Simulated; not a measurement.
**Al2O3(0001) slab with H (126 atoms): cheaper and dearer calculations compared**

One fixed geometry of Al2O3(0001) slab with H (126 atoms) is solved on a ladder of settings. A setting counts as converged where the r.m.s. difference of forces stays under 1 % of the r.m.s. force.

Program: an electronic-structure code. Level of theory: Kohn-Sham DFT, PBE+D3(BJ), PAW (set soft_2), plane waves. Results are calculated unless marked as measured.

## 1. The structure

The cell holds 126 atoms: 48 Al, 72 O and 6 H. Its edges and angles: a = 4.759 Å, b = 9.518 Å, c = 41.627 Å, α = 90.0°, β = 90.0°, γ = 120.0°. It derives from Al2O3 (corundum). Corundum Al2O3 (cell 4.759, 4.759, 12.99, 90, 90, 120), (0001) slab of 2 repeat layers, 1 x 2 surface cells, 16 Å of vacuum; atoms within 3.5 Å of the bottom held; 6 H on top sites; displaced by a Gaussian of 0.03 Å. Regions: slab, 120 atoms (48 Al and 72 O); H adsorbates, 6 atoms (6 H). Vacuum lies along c.

What the set-up can't give: The cell is under 6 Å thick along one periodic direction, so every atom has periodic images of itself close by, which move with it. Beside vacuum, support functions can miss their usual error bounds without a warning.

## 2. Plane-wave single point

This run is the reference for what follows, at a cutoff of 420 eV.

The input, input.yaml:

```yaml
crystal:
  lattice:
    - [4.759, 0.0, 0.0]
    - [-4.759, 8.24283, 0.0]
    - [0.0, 0.0, 41.627]
  atoms:
    - { symbol: Al, position: [0.99902, 0.00317, 0.29732] }
    - { symbol: Al, position: [0.98285, 0.99137, 0.23246] }
    - { symbol: Al, position: [0.66649, 0.17499, 0.40059] }
    - { symbol: Al, position: [0.66443, 0.1626, 0.33647] }
    - { symbol: Al, position: [0.32875, 0.33502, 0.19432] }
    - { symbol: Al, position: [0.33544, 0.33236, 0.4408] }
    - { symbol: Al, position: [0.00517, 0.99884, 0.38881] }
    - { symbol: Al, position: [0.99323, 0.99841, 0.45218] }
    - { symbol: Al, position: [0.67485, 0.1718, 0.49424] }
    - { symbol: Al, position: [0.67207, 0.16287, 0.24411] }
    - { symbol: Al, position: [0.33801, 0.33566, 0.28488] }
    - { symbol: Al, position: [0.33931, 0.3353, 0.34891] }
    - { symbol: O, position: [0.29256, 0.99649, 0.26311] }
    - { symbol: O, position: [0.98719, 0.1523, 0.26361] }
    - { symbol: O, position: [0.68819, 0.34799, 0.26411] }
    - { symbol: O, position: [0.96241, 0.16533, 0.36933] }
    - { symbol: O, position: [0.66795, 0.32243, 0.36778] }
    - { symbol: O, position: [0.36679, 0.01838, 0.36879] }
    - { symbol: O, position: [0.64144, 0.33286, 0.4724] }
    - { symbol: O, position: [0.33317, 0.48418, 0.47209] }
    - { symbol: O, position: [0.05062, 0.17934, 0.47388] }
    - { symbol: O, position: [0.69268, 0.00378, 0.42062] }
    - { symbol: O, position: [0.9967, 0.34596, 0.41903] }
    - { symbol: O, position: [0.30428, 0.15522, 0.42023] }
    - { symbol: O, position: [0.36359, 0.16633, 0.21239] }
    - { symbol: O, position: [0.65676, 0.00853, 0.21258] }
    - { symbol: O, position: [0.97247, 0.3187, 0.21223] }
    - { symbol: O, position: [0.03825, 0.3349, 0.31577] }
    - { symbol: O, position: [0.34162, 0.18455, 0.31721] }
    - { symbol: O, position: [0.64377, 0.49146, 0.31709] }
    - { symbol: Al, position: [0.98852, 0.99871, 0.60889] }
    - { symbol: Al, position: [0.00021, 0.99718, 0.54473] }
    [... 88 atom lines left out ...]
    - { symbol: H, position: [0.34468, 0.48484, 0.8068] }
    - { symbol: H, position: [0.02945, 0.68206, 0.80745] }
    - { symbol: H, position: [0.33, 0.98833, 0.8079] }
    - { symbol: H, position: [0.63466, 0.82732, 0.80761] }
    - { symbol: H, position: [0.03341, 0.18189, 0.80697] }
    - { symbol: H, position: [0.6374, 0.33186, 0.80816] }
kpoints:
  mp_grid: { grid: [4, 2, 1] }
hamiltonian:
  xc: pbe
  dispersion: d3bj
scf:
  occupations: { method: fermi_dirac, width: 0.025 }
output:
  forces: true
  populations: intrinsic
  dos:
    method: { smearing: { sigma: 0.15 } }
    de: 0.1
    projected:
      site_lists:
        Al: [Al]
        H: [H]
        O: [O]
        H_adsorbates: [120, 121, 122, 123, 124, 125]
  eigenvalues: true
  write_density: true
  write_potential: true
  volumetric_format: npy
```

The run is started by

```bash
$ dft run input.yaml --threads 4 --pin off --max-ram 8192MiB --backend cpu --events-out ev --progress --plain --runs-dir out
```

Numbers of over 12 decimals in the logs are rounded to 6 here.

Output:

```text
Engine: dft, aarch64-unknown-linux-gnu
Pseudopotentials: kind: paw
Pseudopotential: Al, paw, valence charge 3, recommended cutoff 420 eV (normal), Al.paw
Pseudopotential: O, paw, valence charge 6, recommended cutoff 420 eV (normal), O.paw
Pseudopotential: H, paw, valence charge 1, recommended cutoff 420 eV (normal), H.paw
[... 5 lines on functional and potentials left out ...]
Crystal: 126 atoms, lattice volume = 1632.928 Å³
Basis set: ecut = 420 eV, 31783 PW (Γ), exchange–correlation on 64×128×576 points (8 copies of the dense FFT grid, shifted against one another)
Bands: 417, of which v1, the nominal top of the filled ones, is band 291 counted from 1 (290 counted from 0)
Symmetry: 1 space group operations
Space group: P1 (ITA 1), of the structure as read, at distance tolerance 1.2e-4 Å
k-points: 6 of 8 (time reversal used)
[... 7 lines on functional and potentials left out ...]
Initial density: superposition of atomic densities (neutral atoms: chi_scale 0, normalization atom), corrected by the library's trained network
Initial wavefunctions: pseudopotential atomic-orbital guess
Functional: x = pbe(κ = 0.804, μ = 0.219515), c = pbe(β = 0.066725)
SCF iter   1: F=—  HF=-66926.001437 eV  |F-HF|=—  |Δ(HF+E_count)|=         —  Δρ=6.67e-3  dr2=2.95e1  ethr=1.77e-3  ⟨swp⟩=8.0  Hψ=12732  notcnv=0  defer=563
preconditioner: auto → LDOS  [insulator: Δε(μ)=0.086 eV  Ē_g=16.400 eV  σ=0.025 eV  W_gap=0.66  n_scr=342 (ndim 8)  ℏωp=22.2 eV  f_vac=0.326  D(μ)=9.53/eV (n_scr^D=30)  ε∞_Penn≈2.8  β→1.0]
SCF iter   2: F=—  HF=-66934.000049 eV  |F-HF|=—  |Δ(HF+E_count)|=    8.00e0  Δρ=3.83e-2  dr2=6.14e2  ethr=1.77e-3  ⟨swp⟩=4.0  Hψ=4447  notcnv=0  defer=701  recentre
SCF iter   3: F=—  HF=-66925.725605 eV  |F-HF|=—  |Δ(HF+E_count)|=    8.27e0  Δρ=3.76e-3  dr2=5.42e0  ethr=1.77e-3  ⟨swp⟩=2.7  Hψ=4301  notcnv=0  defer=652
SCF iter   4: F=—  HF=-66925.561819 eV  |F-HF|=—  |Δ(HF+E_count)|=   1.64e-1  Δρ=3.11e-3  dr2=3.48e0  ethr=9.32e-4  ⟨swp⟩=1.7  Hψ=2891  notcnv=0  defer=686
SCF iter   5: F=—  HF=-66925.295342 eV  |F-HF|=—  |Δ(HF+E_count)|=   2.66e-1  Δρ=2.68e-3  dr2=2.32e0  ethr=5.99e-4  ⟨swp⟩=1.8  Hψ=2904  notcnv=0  defer=701
SCF iter   6: F=—  HF=-66925.077231 eV  |F-HF|=—  |Δ(HF+E_count)|=   2.18e-1  Δρ=2.35e-3  dr2=1.47e0  ethr=3.99e-4  ⟨swp⟩=3.2  Hψ=3348  notcnv=0  defer=699
SCF iter   7: F=—  HF=-66924.919006 eV  |F-HF|=—  |Δ(HF+E_count)|=   1.58e-1  Δρ=2.11e-3  dr2=8.94e-1  ethr=2.53e-4  ⟨swp⟩=2.2  Hψ=3164  notcnv=0  defer=702
SCF iter   8: F=—  HF=-66924.737041 eV  |F-HF|=—  |Δ(HF+E_count)|=   1.82e-1  Δρ=1.57e-3  dr2=1.28e-1  ethr=1.54e-4  ⟨swp⟩=4.3  Hψ=5250  notcnv=0  defer=702
SCF iter   9: F=—  HF=-66924.729674 eV  |F-HF|=—  |Δ(HF+E_count)|=   7.37e-3  Δρ=8.67e-4  dr2=6.49e-2  ethr=2.21e-5  ⟨swp⟩=2.7  Hψ=3718  notcnv=0  defer=701
SCF iter  10: F=—  HF=-66924.726110 eV  |F-HF|=—  |Δ(HF+E_count)|=   3.56e-3  Δρ=6.78e-4  dr2=4.96e-2  ethr=1.11e-5  ⟨swp⟩=2.0  Hψ=2846  notcnv=0  defer=701
[...]
SCF iter  15: F=—  HF=-66924.723384 eV  |F-HF|=—  |Δ(HF+E_count)|=   2.27e-3  Δρ=1.46e-4  dr2=6.42e-4  ethr=3.34e-6  ⟨swp⟩=2.5  Hψ=2746  notcnv=0  defer=701
SCF iter  16: F=—  HF=-66924.723552 eV  |F-HF|=—  |Δ(HF+E_count)|=   1.68e-4  Δρ=1.25e-4  dr2=1.22e-3  ethr=1.10e-7  ⟨swp⟩=2.5  Hψ=3529  notcnv=0  defer=701
SCF iter  17: F=—  HF=-66924.723551 eV  |F-HF|=—  |Δ(HF+E_count)|=   1.07e-6  Δρ=7.71e-5  dr2=4.44e-4  ethr=1.10e-7  ⟨swp⟩=2.8  Hψ=3570  notcnv=0  defer=701
SCF iter  18: F=—  HF=-66924.723521 eV  |F-HF|=—  |Δ(HF+E_count)|=   2.96e-5  Δρ=2.85e-5  dr2=6.19e-5  ethr=7.63e-8  ⟨swp⟩=2.2  Hψ=2844  notcnv=0  defer=701
SCF iter  19: F=—  HF=-66924.725011 eV  |F-HF|=—  |Δ(HF+E_count)|=   1.49e-3  Δρ=1.86e-5  dr2=6.37e-5  ethr=1.06e-8  ⟨swp⟩=2.5  Hψ=4030  notcnv=0  defer=701
SCF iter  20: F=—  HF=-66924.725010 eV  |F-HF|=—  |Δ(HF+E_count)|=   6.04e-7  Δρ=1.21e-5  dr2=2.95e-5  ethr=1.06e-8  ⟨swp⟩=2.0  Hψ=2207  notcnv=0  defer=701
SCF iter  21: F=—  HF=-66924.725010 eV  |F-HF|=—  |Δ(HF+E_count)|=   3.41e-7  Δρ=7.42e-6  dr2=4.47e-6  ethr=5.08e-9  ⟨swp⟩=2.0  Hψ=2072  notcnv=0  defer=701
SCF iter  22: F=—  HF=-66924.725010 eV  |F-HF|=—  |Δ(HF+E_count)|=   4.47e-7  Δρ=4.54e-6  dr2=7.22e-7  ethr=7.67e-10  ⟨swp⟩=2.7  Hψ=2554  notcnv=0  defer=701
SCF iter  23: F=—  HF=-66924.725010 eV  |F-HF|=—  |Δ(HF+E_count)|=   2.28e-7  Δρ=2.78e-6  dr2=2.23e-7  ethr=1.24e-10  ⟨swp⟩=2.7  Hψ=3509  notcnv=0  defer=701
SCF iter  24: F=-66924.725010 eV  HF=-66924.725010 eV  |F-HF|=1.54e-8  |Δ(HF+E_count)|=   4.86e-8  Δρ=1.51e-6  dr2=7.38e-8  ethr=1.72e-11  ⟨swp⟩=39.5  Hψ=34243  notcnv=0
SCF 1 converged in 24 iterations: F = -66924.725010 eV  dr2 = 7.38e-8
  greatest PAW one-centre occupation: 0.878 electrons in one spin orbital (limit 2), on the O atom at site 50 (counted from 0), in its partial waves of l = 0
WARN: The output density's exchange-correlation potential varies sharply where the density is thin. Do not read a vacuum level from v_tot or v_xc, or from such a field of the output density. On a cell that repeats whose density bears no net charge and no dipole along the vacuum's axis use v_es (v_loc + v_h of the components); [...]
SCF converged after 24 iterations
Free energy (F): -66924.725010 eV
Harris-Foulkes:  -66924.725010 eV  (|F-HF|=1.54e-8)
Internal energy: -66924.702344 eV  (E = F + TS)
E sigma→0 (E₀):  -66924.713677 eV
Entropy (-TS):   -0.022666 eV (-0.180 meV/atom)
Fermi energy:    6.515414 eV
--- Per-component energies (eV) ---
  E_band       = -2613.472539
  E_kinetic    = 14293.002099
  E_local      = -765512.655912  (includes V_loc(G=0)·N_el)
  E_nonlocal   = 3917.809953
  E_hartree    = 377962.746008
  E_xc         = -7410.049613
  E_vxc        = -8424.549834  (∫ρ·V_xc dr)
  E_paw        = -33871.621166  (= ΣΔE_a)
  E_vpaw       = -2812.803055  (= ΣTr[D̂ρ^β])
  E_aug_tail   = 0.174812  (compensation charges beyond the density's cutoff)
  E_ewald      = 343722.467653
  E_disp       = -26.576178  (pairwise vdW)
  E_smearing   = -0.022666  (= −TS)
  E_closure    = 0.000000  (closes the sum)
  Σ components = -66924.725010   (vs F -66924.725010, Δ=0.00e0)
--- Forces (eV/Å), atoms counted from 1 ---
  atom   1  Al     0.52609275    -0.08810017    -2.19284210
  atom   2  Al     0.85655783     0.94876988    -1.66215253
  atom   3  Al     0.48173616    -1.27371302    -1.24962850
  atom   4  Al     0.15786901     1.22543785    -0.12763192
  atom   5  Al     0.86388648    -0.63785264     5.47835796
  atom   6  Al    -0.39541583     0.03469854    -1.37285449
  atom   7  Al    -0.77577488     0.06827158    -0.81760223
  atom   8  Al     0.58214377     0.60592172    -1.13103909
  atom   9  Al     0.05251425    -1.04765595    -2.22668423
  atom  10  Al    -1.98430634     0.22454788    -3.21978604
  atom  11  Al    -0.04367810    -0.08810883    -1.64156636
  atom  12  Al    -0.33531381    -0.53137798    -0.77676752
  atom  13  O      0.75032771     0.34994169     1.80106003
  atom  14  O      1.45220319     0.32900501     2.10181854
[...]
atom 125  H      2.98320358     0.34540287     6.92928466
  atom 126  H     -2.26487867     2.66750570     4.96471885
  max |Σ_I F_I| component: 7.73e-5 eV/Å
--- Band table (eV; the first three rows and the last of 6) ---
  k-point 0: bands = ["-20.6589", "-19.9356", "-19.6986", "-19.4909", [... 401 levels ...], "14.2988", "14.3087", "14.3251", "14.3579", "14.4090", "14.4478", "14.4782", "14.5411", "14.5692", "14.5983", "14.6545", "14.6717"]
[...]
--- intrinsic populations: 126 sites ---
  site symbol       q [e]
     0     Al      1.7193
     1     Al      1.7415
     2     Al      1.7070
[...]
125      H      0.6963
  spilling = -0.000000 (of n_electrons = 582.000000)
```

The job ended after 15 min (4 threads of Arm Neoverse N1, shared host; peak memory 5.9 GiB; 59 min of CPU time).

Reading the cycles: dr2 is the Hartree energy of the density residual (eV), the measure of convergence; HF is the Harris–Foulkes estimate of the energy, which meets the free energy F at convergence.

The program notes that it cut back its work space to fit the memory limit and the exchange-correlation potential is rough where the density is thin.

The run gave:

```yaml
free_energy: -66924.7250 eV
free_energy_per_atom: -531.1486 eV/atom
scf_cycles: 24
r_m_s_force_component: 1.426 eV/Å
longest_force: 8.433 eV/Å
fermi_energy: 6.515 eV
levels_partly_filled_by_over_2_per_cent: 5
```

The r.m.s. force component of 1.4 eV/Å sets the scale for the differences below.

## 3. Functional PBEsol+D3(BJ)

PBEsol restores the gradient expansion of exchange for slowly varying densities and usually gives shorter bonds in solids than PBE. Besides, the parameters of the dispersion term change with the functional.

This step: Kohn-Sham DFT, PBEsol+D3(BJ), PAW (set soft_2), plane waves.

input.yaml, the sections that differ from step 2:

```yaml
hamiltonian:
  xc: pbesol
  dispersion: d3bj
output:
  forces: true
  populations: true
  dos:
    method: { smearing: { sigma: 0.1 } }
    de: 0.1
    projected:
      site_lists:
        Al: [Al]
        H: [H]
        O: [O]
        H_adsorbates: [120, 121, 122, 123, 124, 125]
  eigenvalues: true
# crystal, kpoints, scf: as in step 2
```

Output:

```text
[...]
Crystal: 126 atoms, lattice volume = 1632.928 Å³
Basis set: ecut = 420 eV, 31783 PW (Γ), exchange–correlation on 64×128×576 points (8 copies of the dense FFT grid, shifted against one another)
Bands: 417, of which v1, the nominal top of the filled ones, is band 291 counted from 1 (290 counted from 0)
Symmetry: 1 space group operations
[...]
k-points: 6 of 8 (time reversal used)
[...]
SCF iter   1: F=—  HF=-65831.118841 eV  |F-HF|=—  |Δ(HF+E_count)|=         —  Δρ=1.38e-2  dr2=2.46e1  ethr=1.77e-3  ⟨swp⟩=7.8  Hψ=12883  notcnv=0  defer=577
[...]
SCF iter  21: F=—  HF=-65829.364314 eV  |F-HF|=—  |Δ(HF+E_count)|=   2.44e-7  Δρ=2.07e-6  dr2=1.58e-7  ethr=1.22e-10  ⟨swp⟩=2.3  Hψ=3243  notcnv=0  defer=700
SCF iter  22: F=-65829.364314 eV  HF=-65829.364314 eV  |F-HF|=5.43e-8  |Δ(HF+E_count)|=   2.63e-8  Δρ=1.40e-6  dr2=4.89e-8  ethr=1.72e-11  ⟨swp⟩=31.2  Hψ=24535  notcnv=0
SCF 1 converged in 22 iterations: F = -65829.364314 eV  dr2 = 4.89e-8
[...]
SCF converged after 22 iterations
Free energy (F): -65829.364314 eV
[...]
Internal energy: -65829.340755 eV  (E = F + TS)
E sigma→0 (E₀):  -65829.352534 eV
Entropy (-TS):   -0.023560 eV (-0.187 meV/atom)
Fermi energy:    6.401000 eV
[...]
Σ components = -65829.364314   (vs F -65829.364314, Δ=0.00e0)
--- Forces (eV/Å), atoms counted from 1 ---
  atom   1  Al     0.52005615    -0.09026573    -2.16981953
  atom   2  Al     0.84931417     0.94187725    -1.58364564
  atom   3  Al     0.47931089    -1.26296831    -1.24768200
  atom   4  Al     0.15324603     1.21381034    -0.08817830
[...]
atom 126  H     -2.28369267     2.69142833     5.06845026
  max |Σ_I F_I| component: 1.65e-4 eV/Å
--- Band table (eV; the first three rows and the last of 6) ---
[...]
--- Löwdin populations: 126 sites ---
  site symbol       q [e]
     0     Al      1.7409
     1     Al      1.7626
     2     Al      1.7296
[...]
125      H      0.6829
  spilling = 0.008491 (of n_electrons = 582.000000)
```

Run time: 14 min. Hardware: 4 threads; peak memory 5.9 GiB; 55 min of CPU time.

Forces differ from the reference by 51 meV/Å r.m.s., 3.6 % of their size.

## 4. Cutoff 350 eV

The basis is cut, and this run measures the price in accuracy. It goes from 420 to 350 eV.

This step: Kohn-Sham DFT, PBE+D3(BJ), PAW (set soft_2), plane waves.

input.yaml, as its differences from that of step 3:

```diff
@@ -10,3 +10,3 @@
 hamiltonian:
-  xc: pbesol
+  xc: pbe
   dispersion: d3bj
@@ -16,3 +16,3 @@
   forces: true
-  populations: true
+  populations: intrinsic
   dos:
@@ -27 +27,3 @@
   eigenvalues: true
+basis:
+  ecutwfc: "350 eV"
```

Output:

```text
Warning: basis.ecutwfc = 350 eV is below the records' recommended 420 eV, and the density's cutoff is lower with it unless basis.ecutrho_ratio is high enough to keep the records' density cutoff: compare with a run at a higher cutoff
[...]
Crystal: 126 atoms, lattice volume = 1632.928 Å³
Basis set: ecut = 350 eV, 24381 PW (Γ), exchange–correlation on 60×120×512 points (8 copies of the dense FFT grid, shifted against one another)
Bands: 417, of which v1, the nominal top of the filled ones, is band 291 counted from 1 (290 counted from 0)
Symmetry: 1 space group operations
[...]
k-points: 6 of 8 (time reversal used)
[...]
SCF iter   1: F=—  HF=-66919.192660 eV  |F-HF|=—  |Δ(HF+E_count)|=         —  Δρ=8.59e-3  dr2=2.95e1  ethr=1.77e-3  ⟨swp⟩=8.0  Hψ=12447  notcnv=0  defer=595
[...]
SCF iter  23: F=—  HF=-66917.962376 eV  |F-HF|=—  |Δ(HF+E_count)|=   1.03e-7  Δρ=2.45e-6  dr2=1.69e-7  ethr=8.03e-11  ⟨swp⟩=2.8  Hψ=3438  notcnv=0  defer=700
SCF iter  24: F=-66917.962376 eV  HF=-66917.962376 eV  |F-HF|=3.41e-8  |Δ(HF+E_count)|=   5.87e-8  Δρ=1.83e-6  dr2=7.48e-8  ethr=1.72e-11  ⟨swp⟩=34.7  Hψ=24220  notcnv=0
SCF 1 converged in 24 iterations: F = -66917.962376 eV  dr2 = 7.48e-8
[...]
SCF converged after 24 iterations
Free energy (F): -66917.962376 eV
[...]
Internal energy: -66917.939578 eV  (E = F + TS)
E sigma→0 (E₀):  -66917.950977 eV
Entropy (-TS):   -0.022798 eV (-0.181 meV/atom)
Fermi energy:    6.509679 eV
[...]
Σ components = -66917.962376   (vs F -66917.962376, Δ=0.00e0)
--- Forces (eV/Å), atoms counted from 1 ---
  atom   1  Al     0.52745231    -0.08840088    -2.17247091
  atom   2  Al     0.85548135     0.93943057    -1.66423365
  atom   3  Al     0.48125426    -1.27562656    -1.24299116
  atom   4  Al     0.15630067     1.22054627    -0.13107191
[...]
atom 126  H     -2.26630041     2.67133299     4.95175015
  max |Σ_I F_I| component: 1.38e-4 eV/Å
--- Band table (eV; the first three rows and the last of 6) ---
[...]
--- intrinsic populations: 126 sites ---
  site symbol       q [e]
     0     Al      1.7136
     1     Al      1.7361
     2     Al      1.7014
[...]
125      H      0.6950
  spilling = -0.000000 (of n_electrons = 582.000000)
```

Elapsed: 12 min, on 4 threads; peak memory 5.5 GiB.

The program notes that the cutoff lies under the one recommended for these potentials.

Forces differ from the reference by 12 meV/Å r.m.s., 0.86 % of their size, within a tolerance of 1 %; the energy by +54 meV/atom.

## 5. Support functions high

The cell is solved in localised support functions.

This step: Kohn-Sham DFT, PBE+D3(BJ), PAW (set soft_2), localised support functions (high).

input.yaml, the sections that differ from step 4:

```yaml
scf:
  occupations: { method: fermi_dirac, width: 0.025 }
  eigensolver: { kind: { support_functions: { accuracy: high } } }
  mixing: { beta: 0.2 }
  max_iter: 150
output:
  forces: true
# crystal, kpoints, hamiltonian: as in step 4
# basis: removed
```

Output:

```text
Warning: scf.eigensolver.kind.support_functions: disabling space-group detection — the functions' gradient is summed over unrotated k-points, so no spatial operation reduces the k-mesh or symmetrises the density; time reversal is kept, so that k and −k are solved as one point where they differ and the mesh holds both, and exact exchange and, on two spinor components, a DFT+U term hold to it where the run has them: [...]
Warning: basis.ecutwfc = 631 eV, auto-derived: no grid that the accuracy of the support functions lays serves the files at the lower one that their records recommend; a deck with other species or settings can derive another value
settings of this run that can trade accuracy for cost: scf.eigensolver.kind.support_functions [...]
Engine: dft, aarch64-unknown-linux-gnu
Pseudopotentials: kind: paw
Pseudopotential: Al, paw, valence charge 3, recommended cutoff 420 eV (normal), Al.paw
Pseudopotential: O, paw, valence charge 6, recommended cutoff 420 eV (normal), O.paw
Pseudopotential: H, paw, valence charge 1, recommended cutoff 420 eV (normal), H.paw
Functional definition: PBE
  parameter kappa = 0.804
  parameter beta = 0.066725
  exchange = pbe_x(kappa = kappa, mu = beta*pi^2/3)
  correlation = pbe_c(beta = beta)
Error: memory limit exceeded: the `scf loop` phase needs 17.58 GiB against the run's memory maximum of 8.00 GiB; largest carriers: support functions 14.43 GiB, density mixer 1.07 GiB, ion tables 0.60 GiB, unmodelled-tail allowance 0.36 GiB, support function tables 0.36 GiB; [...]
with nothing else changed it takes a maximum of at least 17.59 GiB, with nothing to spare, and 19.34 GiB leaves up to a tenth: --max-ram 19.34GiB where that set the maximum, else more of the term that did, and with no share typed, where 19.34 GiB is over 0.88 of the host's memory or its container's limit, [...]
```

It took 8.9 s on 4 threads; peak memory 0.91 GiB.

The run ended with an error.

The program's message: “Error: memory limit exceeded: the `scf loop` phase needs 17.58 GiB against the run's memory maximum of 8.00 GiB; largest carriers: support functions 14.43 GiB, density mixer 1.07 GiB, ion tables 0.60 …”

The refusal is over memory: the job needs 17.58 GiB where 8.00 GiB were allowed.

[end of part 1 of 3]

[Logs are printed without paths, hosts, clocks, repeated set-up lines and the standing remarks that a program may print on its own settings, such as how far it seeks lower states.]

[Hosts, paths, dates, database ids (printed as entryN), source tags and the programs' standing remarks are cut or masked in the printed files.]
